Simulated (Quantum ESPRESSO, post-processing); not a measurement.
# From contact to tunnelling: MgO(001) barriers between VN(100) leads, part 4 of 4

Aim: how the conductance falls as the barrier grows, for MgO(001) barriers between VN(100) leads.

Quantum ESPRESSO 7.5; plane-wave DFT, PBE, PseudoDojo norm-conserving pseudopotentials.

So far. Step 7 (Transmission with pwcond.x, 3 layers): The run is unpolarised; a magnetic state was not tried, may lie lower and would change T. Step 7 (Transmission with pwcond.x, 3 layers): T goes from 0.0604 to 0.00721, a factor of 8.4.

## (8) Self-consistent run, 4 layers

System of this step: 4 layers of MgO(001) between VN(100) leads. The cell holds 32 atoms: 12 V, 12 N, 4 Mg and 4 O. Cell: a = 2.913 Å, b = 2.913 Å, c = 33.829 Å, α = 90.0°, β = 90.0°, γ = 90.0°. It derives from MgO. Regions: left lead, 12 atoms (6 V and 6 N); channel, 8 atoms (4 Mg and 4 O); right lead, 12 atoms (6 V and 6 N). The structure is stacked along c, and the current runs across the ab planes.

The input, j3.scf.in:

```
&control
  prefix = 'j3.scf'
  outdir = './out'
  pseudo_dir = './pseudo'
  calculation = 'scf'
  tprnfor = .true.
/
&system
  ibrav = 0
  nat = 32
  ntyp = 4
  ecutwfc = 76
  ecutrho = 304
  occupations = 'smearing'
  smearing = 'mv'
  degauss = 0.01
/
&electrons
  conv_thr = 1e-07
  mixing_beta = 0.25
  electron_maxstep = 120
  mixing_mode = 'local-TF'
/
ATOMIC_SPECIES
  V   50.9415  V.dojo-sr-pbe-0.4.1-standard.upf
  N   14.0070  N.dojo-sr-pbe-0.4.1-standard.upf
  Mg  24.3050  Mg.dojo-sr-pbe-0.4.1-standard.upf
  O   15.9990  O.dojo-sr-pbe-0.4.1-standard.upf
CELL_PARAMETERS angstrom
  2.91327993848858 0.00000000000000 0.00000000000000
  0.00000000000000 2.91327993848858 0.00000000000000
  0.00000000000000 0.00000000000000 33.82886699971722
ATOMIC_POSITIONS crystal
  V   0.000000000000 0.000000000000 0.000000000000
  N   0.500000000000 0.500000000000 0.000000000000
  V   0.500000000000 0.500000000000 0.060894738213
  N   0.000000000000 0.000000000000 0.060894738213
  V   0.000000000000 0.000000000000 0.121789476427
  N   0.500000000000 0.500000000000 0.121789476427
  V   0.500000000000 0.500000000000 0.182684214640
  N   0.000000000000 0.000000000000 0.182684214640
  V   0.000000000000 0.000000000000 0.243578952853
  N   0.500000000000 0.500000000000 0.243578952853
  V   0.500000000000 0.500000000000 0.304473691066
  N   0.000000000000 0.000000000000 0.304473691066
  Mg  0.000000000000 0.000000000000 0.368578952853
  O   0.500000000000 0.500000000000 0.368578952853
  Mg  0.500000000000 0.500000000000 0.435894738213
  O   0.000000000000 0.000000000000 0.435894738213
  Mg  0.000000000000 0.000000000000 0.503210523573
  O   0.500000000000 0.500000000000 0.503210523573
  Mg  0.500000000000 0.500000000000 0.570526308934
  O   0.000000000000 0.000000000000 0.570526308934
  V   0.000000000000 0.000000000000 0.634631570720
  N   0.500000000000 0.500000000000 0.634631570720
  V   0.500000000000 0.500000000000 0.695526308934
  N   0.000000000000 0.000000000000 0.695526308934
  V   0.000000000000 0.000000000000 0.756421047147
  N   0.500000000000 0.500000000000 0.756421047147
  V   0.500000000000 0.500000000000 0.817315785360
  N   0.000000000000 0.000000000000 0.817315785360
  V   0.000000000000 0.000000000000 0.878210523573
  N   0.500000000000 0.500000000000 0.878210523573
  V   0.500000000000 0.500000000000 0.939105261787
  N   0.000000000000 0.000000000000 0.939105261787
K_POINTS automatic
  8 8 1 0 0 0
```

On the command line:

```bash
> OMP_NUM_THREADS=1 mpirun -n 4 pw.x -nk 4 -in j3.scf.in > j3.scf.out
```

The program printed:

```text
[banner, memory and clock lines left out]
Program PWSCF v.7.5 starts
[...]
Message from routine setup:
[...]
number of electrons       =       280.00
     number of Kohn-Sham states=          168
     kinetic-energy cutoff     =      76.0000  Ry
     charge density cutoff     =     304.0000  Ry
[...]
number of k points=    15  Marzari-Vanderbilt smearing, width (Ry)=  0.0100
[...]
Dense  grid:   173551 G-vectors     FFT dimensions: (  32,  32, 360)
[...]
Starting wfcs are  204 randomized atomic wfcs
[...]
estimated scf accuracy    <      10.87563786 Ry
[...]
estimated scf accuracy    <       4.65100070 Ry
[...]
estimated scf accuracy    <       0.27005588 Ry
[...]
estimated scf accuracy    <       0.48656300 Ry
[...]
estimated scf accuracy    <       0.37113751 Ry
[...]
estimated scf accuracy    <       0.30101294 Ry
[...]
estimated scf accuracy    <       0.40821112 Ry
[...]
estimated scf accuracy    <       0.48786314 Ry
[...]
estimated scf accuracy    <       0.23853539 Ry
[...]
estimated scf accuracy    <       0.12226770 Ry
[...]
estimated scf accuracy    <       0.11047503 Ry
[...]
estimated scf accuracy    <       0.01636287 Ry
[...]
estimated scf accuracy    <       0.01103260 Ry
[...]
estimated scf accuracy    <       0.03732576 Ry
[...]
estimated scf accuracy    <       0.00895639 Ry
[...]
estimated scf accuracy    <       0.00280447 Ry
[...]
estimated scf accuracy    <       0.00106679 Ry
[...]
estimated scf accuracy    <       0.00288948 Ry
[...]
estimated scf accuracy    <       0.00068432 Ry
[...]
estimated scf accuracy    <       0.00047240 Ry
[...]
estimated scf accuracy    <       0.00004959 Ry
[...]
estimated scf accuracy    <       0.00006377 Ry
[...]
estimated scf accuracy    <       0.00000480 Ry
[...]
estimated scf accuracy    <       0.00000592 Ry
[...]
estimated scf accuracy    <       0.00000042 Ry
[...]
estimated scf accuracy    <       0.00000051 Ry
[...]
the Fermi energy is    16.7082 ev
!    total energy              =   -2630.46689603 Ry
     estimated scf accuracy    <       0.00000008 Ry
     smearing contrib. (-TS)   =      -0.00243032 Ry
     internal energy E=F+TS    =   -2630.46446571 Ry
[...]
one-electron contribution =   -1313.78528892 Ry
     hartree contribution      =     805.67324448 Ry
     xc contribution           =    -446.96843744 Ry
     ewald contribution        =   -1675.38398383 Ry
     convergence has been achieved in  27 iterations
[...]
Total force =     0.149390     Total SCF correction =     0.000860
[...]
```

Wall time 16 min (4 MPI ranks of Arm Neoverse V2, shared host); peak memory 3 GiB; 63 min of CPU time.

Numbers from this step:

| Property | Result |
| --- | --- |
| free energy | -35789.3254 eV |
| Fermi energy | 16.71 eV |

## (9) The open system, 4 layers

The input, j3.cond.in:

```
&inputcond
  outdir = './out'
  prefixt = 'j3.scf'
  tran_file = 'j3.cond.dat'
  bdl = 2.8284271247
  bds = 11.6119520658
  ikind = 1
  ewind = 4.0
  epsproj = 1e-05
  nz1 = 7
  energy0 = 0.4
  denergy = -0.4
/
15
  0.00000000 0.00000000 0.01562500
  0.00000000 0.12500000 0.06250000
  0.00000000 0.25000000 0.06250000
  0.00000000 0.37500000 0.06250000
  0.00000000 0.50000000 0.03125000
  0.12500000 0.12500000 0.06250000
  0.12500000 0.25000000 0.12500000
  0.12500000 0.37500000 0.12500000
  0.12500000 0.50000000 0.06250000
  0.25000000 0.25000000 0.06250000
  0.25000000 0.37500000 0.12500000
  0.25000000 0.50000000 0.06250000
  0.37500000 0.37500000 0.06250000
  0.37500000 0.50000000 0.06250000
  0.50000000 0.50000000 0.01562500
3
```

On the command line:

```bash
> OMP_NUM_THREADS=1 mpirun -n 4 pwcond.x -in j3.cond.in > j3.cond.out
```

The program printed:

```text
[banner, memory and clock lines left out]
Program PWCOND v.7.5 starts

          URL

     ./out/j3.scf.save/

     IMPORTANT: XC functional enforced from input :
     Exchange-correlation= PBE
                           (   1   4   3   4   0   0   0)
     Any further DFT definition will be discarded
     Please, verify this is what you really want

     Reading collected, re-writing distributed wavefunctions

===== INPUT FILE containing all the regions =====

     GEOMETRY:

     lattice parameter (alat)  =       5.5053  a.u.
[...]
1 -->     2     0.00000     0.13171
   Total T_j, R_j =    0.00003  0.99997

    2 -->     1     0.00000     0.13171
    2 -->     2     0.00003     0.86826
   Total T_j, R_j =    0.00003  0.99997

E-Ef(ev), T(x2 spins) =   -0.4000000   0.0001237
   T_tot     0.40000      0.12481E-01
   T_tot     0.00000      0.33793E-02
   T_tot    -0.40000      0.10416E-02

Note: The following floating-point exceptions are signalling: IEEE_UNDERFLOW_FLAG
Note: The following floating-point exceptions are signalling: IEEE_UNDERFLOW_FLAG
Note: The following floating-point exceptions are signalling: IEEE_UNDERFLOW_FLAG
Note: The following floating-point exceptions are signalling: IEEE_UNDERFLOW_FLAG
```

Wall time 1.9 min (4 MPI ranks); peak memory 0.32 GiB.

Numbers from this step:

* transmission at the Fermi level, one spin: 0.001690
* conductance: 0.001690 G₀

Per spin; mean over the k mesh across the current. Transmission, zone mean against energy, zero at the Fermi level:

```
energy (eV)  transmission, zone mean
     -0.400                   5.2e-4
      0.000                  0.00169
      0.400                  0.00624
```

The run is unpolarised; a magnetic state was not tried, may lie lower and would change T.

T goes from 0.00721 to 0.00169, a factor of 4.3.

## (10) SCF with pw.x, 5 layers

System of this step: 5 layers of MgO(001) between VN(100) leads. The cell holds 36 atoms: 13 V, 13 N, 5 Mg and 5 O. Cell: a = 2.913 Å, b = 2.913 Å, c = 38.166 Å, α = 90.0°, β = 90.0°, γ = 90.0°. It derives from MgO. Regions: left lead, 12 atoms (6 V and 6 N); channel, 12 atoms (5 Mg, 5 O, 1 V and 1 N); right lead, 12 atoms (6 V and 6 N). The structure is stacked along c, and the current runs across the ab planes.

The input, j4.scf.in:

```
&control
  prefix = 'j4.scf'
  outdir = './out'
  pseudo_dir = './pseudo'
  calculation = 'scf'
  tprnfor = .true.
/
&system
  ibrav = 0
  nat = 36
  ntyp = 4
  ecutwfc = 76
  ecutrho = 304
  occupations = 'smearing'
  smearing = 'mv'
  degauss = 0.01
/
&electrons
  conv_thr = 1e-07
  mixing_beta = 0.25
  electron_maxstep = 120
  mixing_mode = 'local-TF'
/
ATOMIC_SPECIES
  V   50.9415  V.dojo-sr-pbe-0.4.1-standard.upf
  N   14.0070  N.dojo-sr-pbe-0.4.1-standard.upf
  Mg  24.3050  Mg.dojo-sr-pbe-0.4.1-standard.upf
  O   15.9990  O.dojo-sr-pbe-0.4.1-standard.upf
CELL_PARAMETERS angstrom
  2.91327993848858 0.00000000000000 0.00000000000000
  0.00000000000000 2.91327993848858 0.00000000000000
  0.00000000000000 0.00000000000000 38.16608374964652
ATOMIC_POSITIONS crystal
  V   0.000000000000 0.000000000000 0.000000000000
  N   0.500000000000 0.500000000000 0.000000000000
  V   0.500000000000 0.500000000000 0.053974623478
  N   0.000000000000 0.000000000000 0.053974623478
  V   0.000000000000 0.000000000000 0.107949246955
  N   0.500000000000 0.500000000000 0.107949246955
  V   0.500000000000 0.500000000000 0.161923870433
  N   0.000000000000 0.000000000000 0.161923870433
  V   0.000000000000 0.000000000000 0.215898493910
  N   0.500000000000 0.500000000000 0.215898493910
  V   0.500000000000 0.500000000000 0.269873117388
  N   0.000000000000 0.000000000000 0.269873117388
  Mg  0.000000000000 0.000000000000 0.326693418606
  O   0.500000000000 0.500000000000 0.326693418606
  Mg  0.500000000000 0.500000000000 0.386359397564
  O   0.000000000000 0.000000000000 0.386359397564
  Mg  0.000000000000 0.000000000000 0.446025376522
  O   0.500000000000 0.500000000000 0.446025376522
  Mg  0.500000000000 0.500000000000 0.505691355481
  O   0.000000000000 0.000000000000 0.505691355481
  Mg  0.000000000000 0.000000000000 0.565357334439
  O   0.500000000000 0.500000000000 0.565357334439
  V   0.500000000000 0.500000000000 0.622177635657
  N   0.000000000000 0.000000000000 0.622177635657
  V   0.000000000000 0.000000000000 0.676152259135
  N   0.500000000000 0.500000000000 0.676152259135
  V   0.500000000000 0.500000000000 0.730126882612
  N   0.000000000000 0.000000000000 0.730126882612
  V   0.000000000000 0.000000000000 0.784101506090
  N   0.500000000000 0.500000000000 0.784101506090
  V   0.500000000000 0.500000000000 0.838076129567
  N   0.000000000000 0.000000000000 0.838076129567
  V   0.000000000000 0.000000000000 0.892050753045
  N   0.500000000000 0.500000000000 0.892050753045
  V   0.500000000000 0.500000000000 0.946025376522
  N   0.000000000000 0.000000000000 0.946025376522
K_POINTS automatic
  8 8 1 0 0 0
```

On the command line:

```bash
> OMP_NUM_THREADS=1 mpirun -n 4 pw.x -nk 4 -in j4.scf.in > j4.scf.out
```

The program printed:

```text
[banner, memory and clock lines left out]
Program PWSCF v.7.5 starts
[...]
Message from routine setup:
[...]
number of electrons       =       314.00
     number of Kohn-Sham states=          188
     kinetic-energy cutoff     =      76.0000  Ry
     charge density cutoff     =     304.0000  Ry
[...]
number of k points=    15  Marzari-Vanderbilt smearing, width (Ry)=  0.0100
[...]
Dense  grid:   195821 G-vectors     FFT dimensions: (  32,  32, 405)
[...]
Starting wfcs are  227 randomized atomic wfcs
[...]
estimated scf accuracy    <      12.26715381 Ry
[...]
estimated scf accuracy    <       5.16665450 Ry
[...]
estimated scf accuracy    <       0.29544096 Ry
[...]
estimated scf accuracy    <       0.58139217 Ry
[...]
estimated scf accuracy    <       0.37458625 Ry
[...]
estimated scf accuracy    <       0.51477297 Ry
[...]
estimated scf accuracy    <       0.26802774 Ry
[...]
estimated scf accuracy    <       0.74565162 Ry
[...]
estimated scf accuracy    <       0.16395759 Ry
[...]
estimated scf accuracy    <       0.18124557 Ry
[...]
estimated scf accuracy    <       0.15242120 Ry
[...]
estimated scf accuracy    <       0.05697227 Ry
[...]
estimated scf accuracy    <       0.04657383 Ry
[...]
estimated scf accuracy    <       0.03428971 Ry
[...]
estimated scf accuracy    <       0.01074888 Ry
[...]
estimated scf accuracy    <       0.01271426 Ry
[...]
estimated scf accuracy    <       0.00759375 Ry
[...]
estimated scf accuracy    <       0.00313952 Ry
[...]
estimated scf accuracy    <       0.00188526 Ry
[...]
estimated scf accuracy    <       0.00078097 Ry
[...]
estimated scf accuracy    <       0.00031030 Ry
[...]
estimated scf accuracy    <       0.00009696 Ry
[...]
estimated scf accuracy    <       0.00012886 Ry
[...]
estimated scf accuracy    <       0.00001796 Ry
[...]
estimated scf accuracy    <       0.00001493 Ry
[...]
estimated scf accuracy    <       0.00000837 Ry
[...]
estimated scf accuracy    <       0.00000904 Ry
[...]
estimated scf accuracy    <       0.00000536 Ry
[...]
estimated scf accuracy    <       0.00000574 Ry
[...]
estimated scf accuracy    <       0.00000512 Ry
[...]
estimated scf accuracy    <       0.00000538 Ry
[...]
estimated scf accuracy    <       0.00000407 Ry
[...]
estimated scf accuracy    <       0.00000263 Ry
[...]
estimated scf accuracy    <       0.00000254 Ry
[...]
estimated scf accuracy    <       0.00000011 Ry
[...]
estimated scf accuracy    <       0.00000010 Ry
[...]
the Fermi energy is    16.5096 ev
!    total energy              =   -2951.07399180 Ry
     estimated scf accuracy    <       0.00000003 Ry
     smearing contrib. (-TS)   =      -0.00373332 Ry
     internal energy E=F+TS    =   -2951.07025848 Ry
[...]
one-electron contribution =   -1784.56058308 Ry
     hartree contribution      =    1055.84503474 Ry
     xc contribution           =    -500.53771637 Ry
     ewald contribution        =   -1721.81699377 Ry
     convergence has been achieved in  37 iterations
[...]
Total force =     0.146806     Total SCF correction =     0.001247
[...]
```

Elapsed: 28 min, on 4 MPI ranks; peak memory 3.7 GiB; 1.8 h of CPU time.

This step gave:

```
free energy  : -40151.4071 eV
Fermi energy : 16.51 eV
```

## (11) The open system, 5 layers

j4.cond.in, as its differences from j3.cond.in of step 9:

```diff
@@ -2,6 +2,6 @@
   outdir = './out'
-  prefixt = 'j3.scf'
-  tran_file = 'j3.cond.dat'
+  prefixt = 'j4.scf'
+  tran_file = 'j4.cond.dat'
   bdl = 2.8284271247
-  bds = 11.6119520658
+  bds = 13.1007265199
   ikind = 1
```

On the command line:

```bash
> OMP_NUM_THREADS=1 mpirun -n 4 pwcond.x -in j4.cond.in > j4.cond.out
```

The program printed:

```text
[banner, memory and clock lines left out]
Program PWCOND v.7.5 starts

          URL

     ./out/j4.scf.save/

     IMPORTANT: XC functional enforced from input :
     Exchange-correlation= PBE
                           (   1   4   3   4   0   0   0)
     Any further DFT definition will be discarded
     Please, verify this is what you really want

     Reading collected, re-writing distributed wavefunctions

===== INPUT FILE containing all the regions =====

     GEOMETRY:

     lattice parameter (alat)  =       5.5053  a.u.
[...]
1 -->     2     0.00000     0.43260
   Total T_j, R_j =    0.00000  1.00000

    2 -->     1     0.00000     0.43260
    2 -->     2     0.00000     0.56740
   Total T_j, R_j =    0.00000  1.00000

E-Ef(ev), T(x2 spins) =   -0.4000000   0.0000066
   T_tot     0.40000      0.52732E-02
   T_tot     0.00000      0.12379E-02
   T_tot    -0.40000      0.28707E-03

Note: The following floating-point exceptions are signalling: IEEE_UNDERFLOW_FLAG
Note: The following floating-point exceptions are signalling: IEEE_UNDERFLOW_FLAG
Note: The following floating-point exceptions are signalling: IEEE_UNDERFLOW_FLAG
Note: The following floating-point exceptions are signalling: IEEE_UNDERFLOW_FLAG
```

Elapsed: 2.2 min, on 4 MPI ranks; peak memory 0.34 GiB.

This step gave:

| Property | Result |
| --- | --- |
| transmission at the Fermi level, one spin | 6.19e-4 |
| conductance | 6.19e-4 G₀ |

Per spin; mean over the k mesh across the current. Transmission, zone mean against energy, zero at the Fermi level:

| energy (eV) | transmission, zone mean |
| --- | --- |
| -0.400 | 1.4e-4 |
| 0.000 | 6.2e-4 |
| 0.400 | 0.00264 |

The run is unpolarised; a magnetic state was not tried, may lie lower and would change T.

T goes from 0.00169 to 6.2e-4, a factor of 2.7.

## (12) The series side by side

All levels:

```csv
level,T by pwcond,lead channels,CPU time (s)
1,0.4162,1.719,2868
2,0.06042,1.719,3101
3,0.007207,1.719,4407
4,0.00169,1.719,4223
5,6.19e-4,1.719,7175
```

## (13) By hand

For the narrowest barrier, the Landauer sum over the mesh, Σ w T = 0.1250 × 0.999 + 0.0625 × 0.781 + 0.1250 × 0.259 + … = 0.4162.

G = 0.416 × 77.48 µS = 32.2 µS a cell. Times the area of 8.487 Å², the resistance-area product is A/G = 2.63 fΩ m², the leads' contact resistance included.

## (14) Summary of results

```
conductance a cell at 1 layer                 : 0.416 G₀
conductance a cell at 2 layers                : 0.0604 G₀
conductance a cell at 3 layers                : 0.00721 G₀
conductance a cell at 4 layers                : 0.00169 G₀
conductance a cell at 5 layers                : 6.2e-4 G₀
fall of ln T per layer over the last interval : 1.00
```

**Reading.** The conductance goes from 0.416 G₀ at 1 layer to 6.2e-4 G₀ at 5 layers (PBE, PseudoDojo norm-conserving). Interval by interval ln T falls by 1.93, 2.13, 1.45 and 1.00 per layer. Over the last interval each layer cuts T by a factor of 2.7. Points with over 2.5 times the mean carry up to 87 % of T, so the means lean on few points, and the mesh was not tested. The geometries are as built, not relaxed, and the leads are short. A semilocal barrier gap is too small, so real barriers mostly pass less. The runs have no spin polarisation, although V can carry a moment.

[Logs are printed without paths, hosts, clocks, repeated set-up lines and the standing remarks that a program may print on its own settings, such as how far it seeks lower states.]

[Hosts, paths, dates, database ids (printed as entryN), source tags and the programs' standing remarks are cut or masked in the printed files.]

[Maps of the electrostatic potential energy from the unnamed code leave out the sawtooth potential of an applied field or a dipole correction, so their vacuum need not be flat; planar profiles and work functions include it.]
